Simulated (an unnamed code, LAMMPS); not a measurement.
# Gaps and forces of amorphous Al2O3 (155 atoms) up the ladder of functionals, part 3 of 3

Aim: see how levels and forces of amorphous Al2O3 (155 atoms) change from semilocal to hybrid functionals, and at what cost.

unnamed code; Kohn-Sham DFT, PBE, PAW (set soft_2), plane waves.

The cell: 62 Al and 93 O. The quench rate of 20 K/ps is many orders above laboratory rates. The starting topology of bonds comes from the classical model. Only the Γ point is sampled, in a cell whose shortest periodic width is 12 Å.

So far. Step 7 (Functional PBEsol): Forces differ from the reference by 35 meV/Å r.m.s., 9.3 % of their size; the pressure by -3.0 GPa and the gap by -0.092 eV. Step 8 (Another try, on a changed input): The fault in the input: an unknown element (crystal.atoms[0].symbol = "al"). The fix is to type the element's symbol rightly.

**10. What the reference run shows**

The comparisons rest on this run, so its electronic structure is set out here.

Neighbours are counted within 2.23 Å (O-Al).

Length of the force by element and coordination:

| element | coordination | atoms | mean length of the force (eV/Å) | spread | least | most |
| --- | --- | --- | --- | --- | --- | --- |
| Al | all | 62 | 0.511 | 0.218 | 0.114 | 1.06 |
| Al | 4 | 58 | 0.500 | 0.211 | 0.114 | 1.06 |
| Al | 5 | 4 | 0.672 | 0.253 | 0.256 | 0.899 |
| O | all | 93 | 0.652 | 0.291 | 0.0822 | 1.37 |
| O | 2 | 27 | 0.814 | 0.325 | 0.150 | 1.37 |
| O | 3 | 66 | 0.586 | 0.247 | 0.0822 | 1.31 |

Löwdin charges by element and coordination (they lack the spilled electrons, 0.041 e an atom on average):

```
element  coordination  atoms  mean charge (e)  spread   least    most
     Al           all     62             1.38  0.0211    1.31    1.42
     Al             4     58             1.38  0.0187    1.32    1.42
     Al             5      4             1.34  0.0189    1.31    1.36
      O           all     93           -0.852   0.018  -0.891  -0.821
      O             2     27           -0.875  0.0089  -0.891  -0.857
      O             3     66           -0.843   0.011  -0.871  -0.821
```

Density of states as counts of states in windows of 1 eV (from the Fermi level), total and the larger projections:

| from (eV) | to (eV) | total | O p | Al p | Al s |
| --- | --- | --- | --- | --- | --- |
| -10 | -8 | 0.0 | 0.0 | 0.0 | 0.0 |
| -8 | -7 | 20.4 | 15.4 | 1.3 | 3.3 |
| -7 | -6 | 56.0 | 42.7 | 4.2 | 7.7 |
| -6 | -5 | 69.7 | 55.1 | 8.6 | 4.2 |
| -5 | -4 | 90.3 | 75.6 | 10.5 | 2.2 |
| -4 | -3 | 106.9 | 95.1 | 8.6 | 1.0 |
| -3 | -2 | 94.3 | 88.1 | 3.9 | 0.3 |
| -2 | -1 | 87.9 | 82.8 | 3.2 | 0.2 |
| -1 | 0 | 32.1 | 30.5 | 1.0 | 0.0 |
| 0 | 1 | 0.4 | 0.4 | 0.0 | 0.0 |
| 1 | 2 | 0.0 | 0.0 | 0.0 | 0.0 |
| 2 | 3 | 2.0 | 0.0 | 0.1 | 1.3 |
| 3 | 4 | 0.0 | 0.0 | 0.0 | 0.0 |
| 4 | 5 | 12.0 | 1.6 | 3.9 | 3.4 |

The curve was stored every 0.100 eV, coarse against its broadening of 0.08 eV, so these counts are rough.

With fixed occupations the program's Fermi level is the highest filled level; weight inside the gap is the broadening of levels at its edges.

Between -20 and -10 eV lie 186 more states.

The levels nearest the highest filled one (over half full), pooled over k-points and spins:

```csv
level less the highest filled one (eV),occupation
-0.655,2
-0.491,2
-0.45,2
-0.411,2
-0.297,2
0,2
2.90,0
4.26,0
4.39,0
4.49,0
4.62,0
4.66,0
```

Electrostatic potential energy in the bc plane at fractional x = 0.193, with atoms of Al and O within 0.2 Å of it. With pseudopotentials it is smooth inside the atoms' cores, unlike the true potential.

Values in eV, 13 rows by 16 columns, each cell a mean:
```
  2   6  -4  -7  -7 -20  -7   1  -2  -6   8   9   5   1   4   6
  8   9   7   3   6  10  11   9   2  -5  -1   7  -3  -4  -8   6
 10  10   9   9  10  10  11   9  -4  -4  -7   2   0  -6  -2   8
  9   6   6   8  10  10  11  10   7   1   5   9   9   7   8   9
  5  -8  -8   5   9   9  10  11  11  10  10  10   8   6   6   8
  0  -4  -5 -16 -11   8  10  11  11  10   1   7   3  -8  -7   2
  3   7   7  -7  -7   6   9  10   9   7 -12   2   3  -7  -7   2
  3   3   7   2  -3   3   9  10  10   8   7   8   9  -8  -8   6
  4 -16  -1   8  -9 -24   4   8   8   3  -3   3   9   5   5   7
 -1  -1   7   9   1  -8   4   7   7  -7  -4  -7   7   8   8   6
 -8  -8  -3  -7  -6 -10 -12  -3   8   1  -4   3   9   9   9   1
 -9  -3  -8 -19   2   3   1  -2   4   8   8   9  10  11  10   5
-26   1   0  -7  -2  -4  -2 -11  -7   6   8   9  10  11  10  -4
```
Columns run along b (12.5 Å; values clipped at the 3rd and 97th percentile), rows up along c (12.5 Å). Atoms in or near the plane, at fractional coordinates: Al at (0.59, 0.81), Al at (0.05, 0.18), Al at (0.22, 0.98), Al at (0.86, 0.53), Al at (0.84, 0.86), Al at (0.65, 0.26), O at (0.02, 0.03), O at (0.35, 0.97), O at (0.24, 0.54), O at (0.19, 0.13), O at (0.32, 0.33).

Valence density in the bc plane at fractional x = 0.193, with atoms of Al and O within 0.2 Å of it. It is the smooth field of the valence electrons, not physical close to the nuclei.

Values in e/Å³, 13 rows by 16 columns, each cell a mean:
```
0.5 0.2 0.2 0.1 0.6 3.9 1.8 0.2 0.8 1.4 0.2 0.2 0.7 0.4 0.1 0.2
0.0 0.1 0.2 0.1 0.1 0.2 0.1 0.1 0.2 0.4 0.1 0.2 0.2 0.1 0.1 0.1
0.0 0.0 0.0 0.0 0.0 0.0 0.0 0.0 0.1 0.1 0.2 0.7 0.6 0.1 0.1 0.1
0.0 0.1 0.1 0.0 0.0 0.0 0.0 0.0 0.1 0.1 0.1 0.3 0.2 0.1 0.0 0.0
0.1 0.2 0.1 0.2 0.1 0.0 0.0 0.0 0.0 0.0 0.0 0.0 0.0 0.1 0.1 0.1
0.9 0.2 0.3 3.0 2.4 0.2 0.0 0.0 0.0 0.2 0.9 0.4 0.1 0.1 0.1 0.6
0.7 0.1 0.2 1.7 1.5 0.1 0.0 0.0 0.0 0.4 1.9 0.7 0.1 0.2 0.2 0.5
0.2 0.6 0.3 0.1 0.3 0.4 0.1 0.0 0.1 0.1 0.2 0.1 0.2 1.6 1.5 0.2
0.3 2.2 1.0 0.2 1.9 4.6 0.6 0.1 0.3 0.3 0.1 0.1 0.1 0.6 0.6 0.1
0.2 0.3 0.2 0.1 0.5 1.2 0.3 0.2 0.1 0.2 0.1 0.1 0.1 0.0 0.0 0.1
0.1 0.1 0.9 1.7 0.3 0.3 1.7 1.3 0.1 0.1 0.2 0.1 0.1 0.0 0.0 0.1
0.9 0.3 1.7 3.6 0.5 0.2 0.8 0.6 0.1 0.1 0.1 0.0 0.0 0.0 0.0 0.3
5.0 0.8 0.2 0.3 0.3 1.5 0.8 0.1 0.2 0.3 0.1 0.1 0.2 0.1 0.1 1.4
```
Columns run along b (12.5 Å), rows up along c (12.5 Å). Atoms in or near the plane, at fractional coordinates: Al at (0.59, 0.81), Al at (0.05, 0.18), Al at (0.22, 0.98), Al at (0.86, 0.53), Al at (0.84, 0.86), Al at (0.65, 0.26), O at (0.02, 0.03), O at (0.35, 0.97), O at (0.24, 0.54), O at (0.19, 0.13), O at (0.32, 0.33).

Mean Löwdin charges: Al +1.38, O -0.85 e (they miss 0.85 % of the electrons, so they add up to more than the cell's charge). The largest share in the top eV of filled states is O p (96 % of the projected weight), and in the lowest eV of empty states Al s (66 % of the projected weight).

**11. Distances and neighbours**

Bonds and neighbours are counted at the geometry of the runs.

Density 2.70 g/cm³, 12.55 Å³ an atom.

Pair distribution functions g(r), in bins of 0.2 Å:

```
r (Å)  total   O-O  O-Al  Al-Al
 1.60   0.69  0.00  1.44   0.00
 1.80   4.12  0.00  8.57   0.00
 2.00   0.25  0.00  0.53   0.00
 2.20   0.01  0.00  0.03   0.00
 2.40   0.15  0.30  0.09   0.00
 2.60   0.54  1.16  0.14   0.34
 2.80   1.31  3.21  0.10   0.68
 3.00   1.76  2.95  0.45   3.01
 3.20   1.12  1.15  0.52   2.88
 3.40   0.94  0.78  0.80   1.69
 3.60   0.92  0.57  1.33   0.47
 3.80   0.73  0.32  1.17   0.31
 4.00   0.97  0.52  1.45   0.50
 4.20   1.11  0.63  1.58   0.78
 4.40   1.13  0.58  1.65   0.79
 4.60   1.11  0.84  1.38   0.93
 4.80   0.98  1.18  0.81   1.06
 5.00   0.86  1.31  0.52   0.85
 5.20   1.02  1.53  0.56   1.23
 5.40   0.99  1.46  0.54   1.30
 5.60   0.98  1.25  0.71   1.16
 5.80   1.09  1.06  1.03   1.35
 6.00   1.01  0.83  1.14   1.05
```

Bonds by pair of elements; cutoffs follow the first minimum of g(r), held within bounds set by covalent radii, and pairs that aren't listed don't count as bonded:

```
pair A-B  cutoff (Å)  bonds  mean length (Å)  spread (Å)  shortest (Å)  B about A  A about B
    O-Al        2.23    252             1.79       0.076          1.65       2.71       4.07
```

How many atoms have how many bonded neighbours:

| element | mean | 2 | 3 | 4 | 5 |
| --- | --- | --- | --- | --- | --- |
| Al | 4.07 | 0 | 0 | 58 | 4 |
| O | 2.71 | 27 | 66 | 0 | 0 |

Oxygen atoms by the number of network formers (Si, P, Ge, B, Al, As, Ga) bound to them:

| network formers bound to O | O atoms | per cent |
| --- | --- | --- |
| 0 | 0 | 0 |
| 1 | 0 | 0 |
| 2 | 27 | 29 |
| 3 | 66 | 71 |

Network units: each former by its oxygen neighbours and how many of them bridge to another former:

| former | O neighbours | bridging O | atoms |
| --- | --- | --- | --- |
| Al | 4 | 4 | 58 |
| Al | 5 | 5 | 4 |

Rings of the network by King's shortest-path rule, up to 12 atoms, one path for each pair of neighbours; H, halogens, alkali and alkaline-earth atoms are left out, and the last column divides by all other atoms, bonded or not:

| ring size (atoms) | rings | per network atom |
| --- | --- | --- |
| 4 | 13 | 0.084 |
| 6 | 38 | 0.245 |
| 8 | 82 | 0.529 |
| 10 | 55 | 0.355 |
| 12 | 6 | 0.039 |

For some of the pairs, g(r) has its first main peak near 2.9 Å (O-O), 1.8 Å (O-Al) and 3.1 Å (Al-Al). Counting bonds as in the table, 94 % of Al atoms have 4 and 71 % of O atoms have 3 bonded neighbours. 29 % of the oxygens bridge two formers (Al) and 0 % are non-bridging; 71 % join three. The commonest Al unit has 4 oxygens, 4 of them shared with other formers (58 of 62 atoms). Rings of 8 atoms are the most common (42 % of those counted); sizes run from 4 to 12, where the search stops.

The surroundings of Al26, whose charge lies farthest from its element's mean, nearest first, numbered as they follow in the input and with coordinates relative to it.

```csv
atom,x,y,z,distance (Å),bonds,Löwdin charge (e),Fx,Fy,Fz (eV/Å)
Al26,0.00,0.00,0.00,0.00,5,1.31,-0.45,-0.38,-0.35
O121,0.94,1.51,0.38,1.82,3,-0.85,-0.40,-0.29,-0.25
O136,-0.47,-0.25,1.76,1.84,3,-0.85,0.17,-0.33,-0.06
O83,1.43,-1.23,0.16,1.89,3,-0.86,-0.38,0.45,-0.18
O89,-1.52,0.99,-0.58,1.90,3,-0.82,1.07,0.00,-0.74
O128,0.33,-0.37,-1.91,1.98,3,-0.83,0.46,-0.17,0.48
O114,-1.52,-1.96,0.03,2.47,2,-0.86,0.85,0.27,0.29
Al11,1.87,-1.27,-1.55,2.74,4,1.40,-0.21,-0.05,-0.04
Al19,-1.04,-1.97,1.71,2.81,4,1.38,-0.18,-0.07,-0.23
Al13,-1.09,0.36,-2.67,2.90,5,1.35,-0.48,0.75,0.11
Al9,-0.16,2.98,0.40,3.01,4,1.39,0.61,0.02,0.07
Al30,-0.58,1.16,2.82,3.11,4,1.38,0.14,0.39,-0.09
Al4,1.97,-1.89,1.70,3.21,4,1.38,0.13,-0.24,-0.10
```

The column of bonds counts only the pairs O-Al within 2.23 Å; other neighbours, such as metal atoms beside each other in a compound, aren't counted, and periodic images can show an atom twice.

**12. What came out**

* free energy per atom: -556.8017 eV/atom
* pressure: 1.599 GPa
* r.m.s. force component: 0.3785 eV/Å
* gap (highest filled to lowest empty level): 2.898 eV
* wall time of the 5 DFT runs: 19 min

What this shows: In order of size, the gap is 2.76 eV (LDA), 2.81 eV (PBEsol), 2.90 eV (PBE), 3.49 eV (r2SCAN) and 4.55 eV (HSE06). Among the changes of functional, dispersion, potentials or spin set against this reference, functional LDA moves the forces most, by 103 meV/Å r.m.s. (27 %). The gap changes by +1.65 eV with HSE06.

Filled and empty levels are parted by 2.90 eV (at Γ alone); a semilocal functional tends to put such gaps too low. In a disordered cell it changes from sample to sample, and tail or defect levels can set it. Counting bonds as in the table, 94 % of Al atoms have 4 and 71 % of O atoms have 3 bonded neighbours. 29 % of the oxygens bridge two formers (Al) and 0 % are non-bridging; 71 % join three.

**Limits.** The geometry was minimised with a classical potential after classical dynamics and isn't relaxed at this level: its force components are 0.38 eV/Å r.m.s. The pressure of 1.6 GPa belongs to a cell and atoms that aren't relaxed at this level.

Against the measurements quoted at the start:

```
            quantity  measured  this cell  difference  method of the measurement
number of O about Al      4.73       4.07     -14.1 %               27Al MAS NMR
```

The cell differs from the measured neighbour counts by up to 14.1 %. The network comes from the model that made the cell; DFT did not move the atoms, so distances and counts test that model. Our coordination numbers hang on a cutoff, and experiments count neighbours in their own ways.

Measured cost of this study's runs, whether or not they are used above (Al2O3, 155 atoms), on shared hosts:

| program | run | level | k-mesh | cutoff | hardware | wall time |
| --- | --- | --- | --- | --- | --- | --- |
| unnamed code | SCF and DOS | PBE | 1×1×1 | 420 eV | 4 threads of Arm Neoverse V2 | 46 s |
| unnamed code | SCF and DOS | HSE06 | 1×1×1 | 420 eV | 4 threads of Arm Neoverse V2 | 15 min |
| unnamed code | SCF and DOS | r2SCAN | 1×1×1 | 500 eV | 4 threads of Arm Neoverse V2 | 98 s |
| unnamed code | SCF and DOS | LDA | 1×1×1 | 420 eV | 4 threads of Arm Neoverse V2 | 45 s |
| unnamed code | SCF and DOS | PBEsol | 1×1×1 | 420 eV | 4 threads of Arm Neoverse V2 | 47 s |

[Logs are printed without paths, hosts, clocks, repeated set-up lines and the standing remarks that a program may print on its own settings, such as how far it seeks lower states.]

[Hosts, paths, dates, database ids (printed as entryN), source tags and the programs' standing remarks are cut or masked in the printed files.]
